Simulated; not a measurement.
# Converging the field response of a BaF2 (111) film, part 3 of 3

Which settings does the induced dipole of a BaF2 (111) film need, and which can be cut?

Plane-wave DFT, PBE, built-in PAW (the session's first sound run).

So far, equivalent conductor thickness p/(ε₀AE) (Å): step 2 (single point, setting first choice, PBE) 6.29; step 16 (run, box 26.9 Å (run 6), PBE) 6.28; step 17 (run, box 26.9 Å (run 7), PBE) 6.29; step 18 (run, box 26.9 Å (run 8), PBE) 6.29; step 19 (LDA) 6.33.

## Step 20: Single point, box 26.9 Å (run 6)

This step: plane-wave DFT, r2SCAN, built-in PAW.

File input.yaml:

```yaml
crystal:
  lattice:
    - [4.38406204, 0.0, 0.0]
    - [-2.19203102, 3.7967091, 0.0]
    - [0.0, 0.0, 26.9489291724]
  atoms:
    - { symbol: F, position: [0.66666667, 0.33333333, 0.3339650322] }
    - { symbol: Ba, position: [0.33333333, 0.66666667, 0.3671720258] }
    - { symbol: F, position: [0.0, 0.0, 0.4003790193] }
    - { symbol: F, position: [0.33333333, 0.66666667, 0.4667930064] }
    - { symbol: Ba, position: [0.0, 0.0, 0.5] }
    - { symbol: F, position: [0.66666667, 0.33333333, 0.5332069936] }
    - { symbol: F, position: [0.0, 0.0, 0.5996209807] }
    - { symbol: Ba, position: [0.66666667, 0.33333333, 0.6328279742] }
    - { symbol: F, position: [0.33333333, 0.66666667, 0.6660349678] }
kpoints:
  mp_grid: { grid: [6, 6, 1] }
hamiltonian:
  xc: r2scan
scf:
  occupations: { method: fixed }
  convergence: { dr2_threshold: 1.0e-10 }
efield:
  axis: 3
  dipole_correction: true
  ramp_position: 0.97
  ramp_width: 0.06
  amplitude: 0.1
output:
  write_potential: true
  write_density: true
  volumetric_format: npy
```

On the command line:

```
$ dft run input.yaml --threads 2 --pin off --max-ram 3072MiB --backend cpu --events-out ev --progress --plain --runs-dir out
```

Numbers of over 12 decimals in the logs are rounded to 6 here.

What it wrote:

```text
[...]
Crystal: 9 atoms, lattice volume = 448.565 Å³
Basis set: ecut = 500 eV, 11241 PW (Γ), exchange–correlation on 128×128×800 points (64 copies of the dense FFT grid, shifted against one another)
Bands: 45, of which v1, the nominal top of the filled ones, is band 36 counted from 1 (35 counted from 0)
Symmetry: 6 space group operations
k-points: 7 of 36 (time reversal used)
[...]
k-point 0: bands = [... 32 lower, -3.8292, -3.5834, -3.4790, -3.4790, 3.2609, 3.7598, 4.1081, 4.5671, ... 5 higher]
  k-point 1: bands = [... 32 lower, -3.8131, -3.6311, -3.4859, -3.4513, 3.6183, 4.1258, 4.3955, 4.6521, ... 5 higher]
  k-point 2: bands = [... 32 lower, -3.7997, -3.6225, -3.4987, -3.4216, 4.1126, 4.3798, 4.6165, 5.0270, ... 5 higher]
  k-point 6: bands = [... 32 lower, -3.8613, -3.5430, -3.4849, -3.4801, 4.1743, 4.3266, 4.8992, 5.3001, ... 5 higher]
[key lines of the parts left out:]
SCF converged after 11 iterations
Free energy (F): -22771.416534 eV
Fermi energy:    -3.410810 eV
Dipole field:    D = 0.022571 V/Å  (p = 0.055952 e·Å, saw-weighted, corrected)
```

Elapsed: 46 s, on 2 threads of Arm Neoverse N1, shared host; peak memory 1.3 GiB.

The dipole corresponds to a conductor 6.083 Å thick, -3.28 % from the first choice, at 2.5 times its CPU time.

## Step 21: Single point, box 26.9 Å (run 7)

This step: plane-wave DFT, PBE, norm-conserving.

input.yaml: that of step 20 with these lines changed.

```diff
@@ -18,3 +18,4 @@
 hamiltonian:
-  xc: r2scan
+  xc: pbe
+  pseudopotentials: { kind: nc }
 scf:
```

What it wrote:

```text
[...]
Crystal: 9 atoms, lattice volume = 448.565 Å³
Basis set: ecut = 1320 eV, 48669 PW (Γ)
Bands: 45, of which v1, the nominal top of the filled ones, is band 36 counted from 1 (35 counted from 0)
Symmetry: 6 space group operations
k-points: 7 of 36 (time reversal used)
[...]
k-point 0: bands = [... 32 lower, -3.3710, -3.1390, -3.0372, -3.0372, 2.9375, 3.4675, 4.0155, 4.4011, ... 5 higher]
  k-point 1: bands = [... 32 lower, -3.3552, -3.1878, -3.0461, -3.0091, 3.2791, 3.8330, 4.3123, 4.5722, ... 5 higher]
  k-point 2: bands = [... 32 lower, -3.3394, -3.1837, -3.0644, -2.9771, 3.9900, 4.1745, 4.4870, 4.6968, ... 5 higher]
  k-point 6: bands = [... 32 lower, -3.4115, -3.1053, -3.0550, -3.0371, 4.1980, 4.3438, 4.6973, 5.0828, ... 5 higher]
[key lines of the parts left out:]
SCF converged after 12 iterations
Free energy (F): -6404.019082 eV
Fermi energy:    -2.966419 eV
Dipole field:    D = 0.023332 V/Å  (p = 0.057839 e·Å, saw-weighted, corrected)
```

The job ended after 1.9 min (2 threads; peak memory 2.1 GiB; 3.7 min of CPU time).

The dipole corresponds to a conductor 6.288 Å thick, -0.02 % from the first choice, at 6.1 times its CPU time.

## Step 22: Run, box 26.9 Å (run 10)

This step: plane-wave DFT, PBE, JTH PAW.

input.yaml: that of step 21 with these lines changed.

```diff
@@ -19,3 +19,3 @@
   xc: pbe
-  pseudopotentials: { kind: nc }
+  pseudopotentials: { kind: paw, source: jth }
 scf:
```

What it wrote:

```text
[...]
k-point 0: bands = [... 32 lower, -3.3126, -3.0880, -2.9783, -2.9783, 2.9496, 3.4784, 4.0151, 4.3959, ... 5 higher]
  k-point 1: bands = [... 32 lower, -3.3067, -3.1322, -2.9910, -2.9599, 3.2926, 3.8448, 4.3136, 4.5687, ... 5 higher]
  k-point 2: bands = [... 32 lower, -3.2946, -3.1273, -3.0155, -2.9306, 4.0010, 4.1883, 4.5019, 4.7209, ... 5 higher]
  k-point 6: bands = [... 32 lower, -3.3665, -3.0407, -3.0172, -2.9907, 4.2361, 4.3817, 4.7292, 5.1129, ... 5 higher]
[key lines of the parts left out:]
SCF converged after 12 iterations
Free energy (F): -22671.069597 eV
Fermi energy:    -2.917366 eV
Dipole field:    D = 0.023299 V/Å  (p = 0.057756 e·Å, saw-weighted, corrected)
```

The job ended after 1.9 min (2 threads; peak memory 2.5 GiB; 3.7 min of CPU time).

The dipole corresponds to a conductor 6.279 Å thick, -0.16 % from the first choice, at 6.1 times its CPU time.

## Step 23: Side by side

Times are for 2 threads of Arm Neoverse N1, shared host. Results by setting:

```
no.                         setting  equivalent conductor thickness p/(ε₀AE) (Å)     time  memory (GiB)
  1                    first choice                                        6.289     19 s          0.61
  2                   cutoff 250 eV                                        6.258    7.5 s          0.41
  3                   cutoff 330 eV                                        6.283     12 s          0.49
  4                   cutoff 600 eV                                        6.289     30 s          0.88
  5                        mesh 1x1                                        6.392    2.6 s          0.40
  6                        mesh 2x2                                        6.281      4 s          0.52
  7                        mesh 3x3                                        6.288    8.7 s          0.53
  8                      mesh 12x12                                        6.289     54 s          0.78
  9                     vacuum 10 Å                                        6.288     13 s          0.49
 10                     vacuum 14 Å                                        6.289     15 s          0.55
 11                     vacuum 26 Å                                        6.288     24 s          0.71
 12                 field 0.005 V/Å                                        6.289     19 s          0.60
 13                  field 0.03 V/Å                                        6.288     19 s          0.61
 14                   field 0.3 V/Å                                        6.291     20 s          0.61
 15          SCF threshold 1e-04 eV                                        6.279     18 s          0.60
 16          SCF threshold 1e-06 eV                                        6.287     18 s          0.60
 17          SCF threshold 1e-08 eV                                        6.289     19 s          0.60
 18        LDA, built-in PAW (420 eV)                                        6.326     19 s          0.59
 19     r2SCAN, built-in PAW (500 eV)                                        6.083     46 s           1.3
 20  PBE, norm-conserving (1320 eV)                                        6.288  1.9 min           2.1
 21          PBE, JTH PAW (1500 eV)                                        6.279  1.9 min           2.5
```

## Step 24: Results

| Quantity | Value |
| --- | --- |
| equivalent conductor thickness, first choice | 6.289 Å |
| equivalent conductor thickness, cutoff 600 eV | 6.289 Å |
| equivalent conductor thickness, mesh 1x1 | 6.392 Å |
| equivalent conductor thickness, vacuum 26 Å | 6.288 Å |
| equivalent conductor thickness, LDA, built-in PAW (420 eV) | 6.326 Å |
| equivalent conductor thickness, r2SCAN, built-in PAW (500 eV) | 6.083 Å |

What this shows: The first choice gives 6.29 Å. Numerical settings off by more than 1 % against it: mesh 1x1 (+1.6 %). The cheapest single change that stays within 0.5 % is mesh 2x2, at 21 % of the CPU time. Functionals and files move it by +0.6 % (LDA, built-in PAW (420 eV)), -3.3 % (r2SCAN, built-in PAW (500 eV)), under 0.1 % (PBE, norm-conserving (1320 eV)) and -0.2 % (PBE, JTH PAW (1500 eV)). The film is symmetric and its atoms are held, so the dipole is the electronic response to the field alone. Times of a few seconds on a shared host rank the settings only roughly. In 1 run of the series (cutoff 250 eV) the program warns that electrons reach the sawtooth's ramp, which makes dipole and work function less sure.

[Logs are printed without paths, hosts, clocks, repeated set-up lines and the standing remarks that a program may print on its own settings, such as how far it seeks lower states.]

[Hosts, paths, dates, database ids (printed as entryN), source tags and the programs' standing remarks are cut or masked in the printed files.]

[Maps of the electrostatic potential energy from the program leave out the sawtooth potential of an applied field or a dipole correction, so their vacuum need not be flat; planar profiles and work functions include it.]
